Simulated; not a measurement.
```cif
data_hfznb
_symmetry_space_group_name_H-M 'P-6m2'
_symmetry_Int_Tables_number 187
_cell_length_a 3.5856
_cell_length_b 3.5856
_cell_length_c 3.5193
_cell_angle_alpha 90.000
_cell_angle_beta 90.000
_cell_angle_gamma 120.000
_cell_volume 39.18
loop_
_atom_site_label
_atom_site_type_symbol
_atom_site_symmetry_multiplicity
_atom_site_Wyckoff_symbol
_atom_site_fract_x
_atom_site_fract_y
_atom_site_fract_z
_atom_site_occupancy
Hf1 Hf 1 a 0.00000 0.00000 0.00000 1
B1 B 1 d 0.33333 0.66667 0.50000 1
Zn1 Zn 1 f 0.66667 0.33333 0.50000 1
_calc_subject 'HfZnB in the AlB2 type: Migdal–Eliashberg transition temperature'
_calc_method 'DFT PBEsol, scalar-relativistic, plane waves, PAW; PAW set soft_1'
_calc_program 'unnamed code'
_calc_settings_of_one_run 'cutoff 420 eV, 9×9×9 k-mesh, Methfessel-Paxton occupations, smearing width 0.2 eV, 18×18×12 scattering mesh, 3×3×3 q-mesh, PAW set soft 1'
_calc_cost '9 runs, 31 min in all on 4 threads of Arm Neoverse V2, shared host (the runs of this entry)'
_calc_notes 'The structure was built from a prototype and need not be the compound’s stable phase. The resistivity is not converged: the component that moves most changes by 12 % between the two finest meshes at 300 K. No spin–orbit coupling, which matters for Hf. The structure is a hand-built model. By the run’s own test λ is not converged in the fine mesh: it moves by 2 % between the two finest, and by up to 6 % in the other runs. The run’s transport test calls it not converged in the mesh; ρ(300 K) moves by 12 % in the component that moves most. The compound is a prototype filled by a generator; whether it can be made, and whether it orders so, was not tested. μ* is a typed number, phonons are harmonic, and spin fluctuations are left out; at μ* = 0.13 McMillan’s formula turns 1 % in λ into about 3.5 % in Tc.'
_calc_meshes 'q 3×3×3, k 9×9×9, scattering 18×18×12'
_calc_coupling_constant_lambda '0.619'
_calc_log_mean_phonon_energy_omega_log '16.5 meV'
_calc_allen_dynes_tc_at_mu_star_0p1 '4.97 K'
_calc_allen_dynes_tc_at_mu_star_0p13 '3.55 K'
_calc_anisotropic_eliashberg_tc_at_mu_star_0p1 '4.39 K'
_calc_anisotropic_eliashberg_tc_at_mu_star_0p13 '3.08 K'
```

[Logs are printed without paths, hosts, clocks, repeated set-up lines and the standing remarks that a program may print on its own settings, such as how far it seeks lower states.]

[Hosts, paths, dates, database ids (printed as entryN), source tags and the programs' standing remarks are cut or masked in the printed files.]
